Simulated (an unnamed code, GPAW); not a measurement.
# A C chain with one H atom in line: transmission at several levels, part 3 of 3

Wanted: the zero-bias transmission of a C chain with one H atom in line on a ladder of levels, with run times.

GPAW 26.7.0 and the unnamed code; unnamed-code plane waves; Landauer transmission by layers, zero bias (the session's first sound run).

So far, transmission at the Fermi level (one spin): step 2 (plane-wave reference (PBE)) 1.64; step 4 (double-zeta polarised basis, PBE, GPAW) 1.63; step 5 (single-zeta polarised basis, PBE, GPAW) 1.64; step 6 (GPAW, sz: basis = "sz(dzp)", PBE, GPAW) 1.54; step 7 (revPBE in the dzp basis: xc = "revPBE") 1.63.

## (11) Broadening 1e-05, temperature 1000, smearing 0.05: eta = 1e-05, temperature = 1000 and width = 0.05

Level of this step: GPAW LCAO, PAW setups; Landauer transmission from Green's functions with principal layers (ASE), zero bias (GPAW).

The broadening keeps the Green's functions finite; too large a value absorbs electrons where channels are open and leaks them where none are. Temperature enters only through the Fermi window. Smearing helps the SCF of a metal converge, but it blurs occupations at band edges near the Fermi level.

The input, run.py:

```python
import json
import numpy as np
from ase import Atoms
from ase.transport.calculators import TransportCalculator
from gpaw import GPAW, FermiDirac
from gpaw.lcao.tools import get_lcao_hamiltonian
from scipy.linalg import eigh

# The junction with lead layers at both ends, along the third cell vector
device = Atoms(
    ['C', 'C', 'C', 'C', 'C', 'C', 'H', 'C', 'C', 'C', 'C', 'C', 'C'],
    positions=[
        [4.50000, 4.50000, 0.64000],
        [4.50000, 4.50000, 1.92000],
        [4.50000, 4.50000, 3.20000],
        [4.50000, 4.50000, 4.48000],
        [4.50000, 4.50000, 5.76000],
        [4.50000, 4.50000, 7.04000],
        [4.50000, 4.50000, 7.90850],
        [4.50000, 4.50000, 8.77700],
        [4.50000, 4.50000, 10.05700],
        [4.50000, 4.50000, 11.33700],
        [4.50000, 4.50000, 12.61700],
        [4.50000, 4.50000, 13.89700],
        [4.50000, 4.50000, 15.17700]],
    cell=[[9.0, 0.0, 0.0], [0.0, 9.0, 0.0], [0.0, 0.0, 15.817]],
    pbc=True)

# One principal layer of the lead: the first 4 atoms of the device
lead = Atoms(
    ['C', 'C', 'C', 'C'],
    positions=[
        [4.50000, 4.50000, 0.64000],
        [4.50000, 4.50000, 1.92000],
        [4.50000, 4.50000, 3.20000],
        [4.50000, 4.50000, 4.48000]],
    cell=[[9.0, 0.0, 0.0], [0.0, 9.0, 0.0], [0.0, 0.0, 5.12]],
    pbc=True)

settings = dict(mode='lcao', basis='dzp', xc='PBE', h=0.2,
                occupations=FermiDirac(0.05), maxiter=250,
                mixer=dict(beta=0.1, nmaxold=8, weight=100.0),
                convergence=dict(density=0.0001))
energies = np.arange(-3, 3 + 1e-9, 0.075)
eta = 1e-05
n1, n2 = 1, 1
# k and -k transmit alike, so half of the mesh across the current serves
mesh = [(i, j) for i in range(n1) for j in range(n2) if (i, j) <= (-i % n1, -j % n2)]
weights = np.array([1 if (i, j) == (-i % n1, -j % n2) else 2 for i, j in mesh]) / (n1 * n2)

# [... helper functions left out ...]
fermi_lead = ground_state(lead, (1, 1, 22), 'lead.txt')
fermi_device = ground_state(device, (1, 1, 5), 'device.txt')
# [... loop over the mesh left out, but for ...]
        # Shift the lead onto the potential of the device's first layer
        shift = ((H[:, 0, 0] - H0[:, 0, 0]) / S0[0, 0]).real.mean()
# [...]
kT = 8.617333e-5 * 1000
bias = [0.1, 0.2, 0.5, 1.0, 1.5, 2.0]
# [... integrals and printing left out ...]
```

Run with:

```console
$ OMP_NUM_THREADS=1 OPENBLAS_NUM_THREADS=2 python run.py
```

The program printed:

```text
basis functions: device 161, principal layer 52
Fermi level: lead -4.2222 eV, device -3.9211 eV; lead shifted by -0.1912 eV
largest coupling past the next layer 1.03e-04 eV, largest misfit of the first layer 0.116 eV
  E-E_F (eV)   T (one spin)  [channel counts left out]
    -3.000    1.5285e+00
    -2.925    1.5279e+00
    -2.850    1.5279e+00
    -2.775    1.5283e+00
    -2.700    1.5291e+00
    -2.625    1.5305e+00
    -2.550    1.5323e+00
    -2.475    1.5346e+00
    -2.400    1.5373e+00
    -2.325    1.5405e+00
    -2.250    1.5440e+00
    -2.175    1.5480e+00
    -2.100    1.5522e+00
    -2.025    1.5567e+00
    -1.950    1.5615e+00
    -1.875    1.5664e+00
[...]
2.475    1.4348e+00
     2.550    1.4288e+00
     2.625    1.4229e+00
     2.700    1.4171e+00
     2.775    1.4113e+00
     2.850    1.4056e+00
     2.925    1.4000e+00
     3.000    1.3943e+00
conductance at 1000 K: 1.6272 G0 a cell; thermopower 0.4916 uV/K
current from the zero-bias T(E) at 0.1 V: 12.607 uA
current from the zero-bias T(E) at 0.2 V: 25.213 uA
current from the zero-bias T(E) at 0.5 V: 63.007 uA
current from the zero-bias T(E) at 1.0 V: 125.84 uA
current from the zero-bias T(E) at 1.5 V: 188.31 uA
current from the zero-bias T(E) at 2.0 V: 250.29 uA
```

Numbers from this step:

- conductance: 1.627 G₀
- largest misfit of the first principal layer: 0.1155 eV
- shift that aligns the lead: -0.1912 eV
- transmission at the Fermi level (one spin): 1.628

One spin. Table of transmission, zone mean by energy, zero at the Fermi level:

| energy (eV) | transmission, zone mean |
| --- | --- |
| -3.00 | 1.53 |
| -2.77 | 1.53 |
| -2.55 | 1.53 |
| -2.40 | 1.54 |
| -2.17 | 1.55 |
| -1.95 | 1.56 |
| -1.73 | 1.58 |
| -1.57 | 1.59 |
| -1.35 | 1.60 |
| -1.12 | 1.62 |
| -0.90 | 1.63 |
| -0.75 | 1.63 |
| -0.53 | 1.63 |
| -0.45 | 1.64 |
| -0.30 | 1.63 |
| -0.07 | 1.63 |
| 0.00 | 1.63 |
| 0.07 | 1.63 |
| 0.30 | 1.61 |
| 0.53 | 1.60 |
| 0.75 | 1.58 |
| 0.90 | 1.57 |
| 1.12 | 1.55 |
| 1.35 | 1.53 |
| 1.57 | 1.51 |
| 1.73 | 1.50 |
| 1.95 | 1.48 |
| 2.17 | 1.46 |
| 2.40 | 1.44 |
| 2.55 | 1.43 |
| 2.77 | 1.41 |
| 3.00 | 1.39 |

Not self-consistent under bias; the bias window is split evenly. Table of current through one cell, from the zero-bias transmission by bias:

| bias (V) | current through one cell, from the zero-bias transmission (μA) |
| --- | --- |
| 0.100 | 12.6 |
| 0.200 | 25.2 |
| 0.500 | 63.0 |
| 1.000 | 126 |
| 1.500 | 188 |
| 2.000 | 250 |

Table of transmission of the three most open eigenchannels by energy, zero at the Fermi level:

| energy (eV) | channel 1 = channel 2 | channel 3 |
| --- | --- | --- |
| -3.00 | 0.764 | 0 |
| -2.77 | 0.764 | 0 |
| -2.55 | 0.766 | 0 |
| -2.40 | 0.769 | 0 |
| -2.17 | 0.774 | 0 |
| -1.95 | 0.781 | 0 |
| -1.73 | 0.788 | 0 |
| -1.57 | 0.794 | 0 |
| -1.35 | 0.801 | 0 |
| -1.12 | 0.808 | 0 |
| -0.90 | 0.813 | 0 |
| -0.75 | 0.815 | 0 |
| -0.53 | 0.817 | 0 |
| -0.30 | 0.817 | 0 |
| -0.07 | 0.815 | 0 |
| 0.00 | 0.814 | 0 |
| 0.07 | 0.813 | 0 |
| 0.30 | 0.807 | 0 |
| 0.53 | 0.801 | 0 |
| 0.75 | 0.792 | 0 |
| 0.90 | 0.786 | 0 |
| 1.12 | 0.777 | 0 |
| 1.35 | 0.767 | 0 |
| 1.57 | 0.756 | 0 |
| 1.73 | 0.750 | 0 |
| 1.95 | 0.740 | 0 |
| 2.17 | 0.730 | 0 |
| 2.40 | 0.720 | 0 |
| 2.55 | 0.714 | 0 |
| 2.77 | 0.706 | 0 |
| 3.00 | 0.697 | 0 |

With these changes, and at 1000 K in place of 300 K, the conductance is 1.63 G₀ against 1.63 in the dzp run; T at the Fermi level, which temperature doesn't enter, is 1.63 against 1.63.

## (12) Outcome

```json
{
  "conductance": "1.63 G₀",
  "transmission at the Fermi level, mean of the spins": "1.63",
  "thermopower": "about 0 (under 1.5 μV/K)"
}
```

In words: In the dzp basis the junction conducts 1.63 G₀ at 300 K, with T = 1.63 a spin at the Fermi level; the sz basis reaches that conductance within 10 %. Plane waves (PBE) give T = 1.64 there. At the Fermi level two eigenchannels carry the current (0.82 and 0.82). Measured against the first run (pw-pbe), the nearest curve is that of pw-low (r.m.s. 0.0024) and the farthest that of sz (0.14). The geometry was built from estimated bond lengths and not relaxed, so the numbers describe this model structure. The run had no spin polarisation, so a magnetic state, which chains and small molecules with open shells often have, wasn't tested. The lead had to be shifted by -0.11 eV to meet the junction cell, whose ends are therefore not quite neutral; features of T(E) can be displaced by about as much. An evenly spaced straight chain is an idealisation: free chains tend to dimerise, zigzag or, where a band edge lies near the Fermi level, turn magnetic. The currents use the zero-bias T(E) throughout, which holds only while the bias is small against the distance to the nearest feature. The energy step is wider than the thermal energy, so the conductance and thermopower rest on interpolation of T(E).

[Logs are printed without paths, hosts, clocks, repeated set-up lines and the standing remarks that a program may print on its own settings, such as how far it seeks lower states.]

[Hosts, paths, dates, database ids (printed as entryN), source tags and the programs' standing remarks are cut or masked in the printed files.]
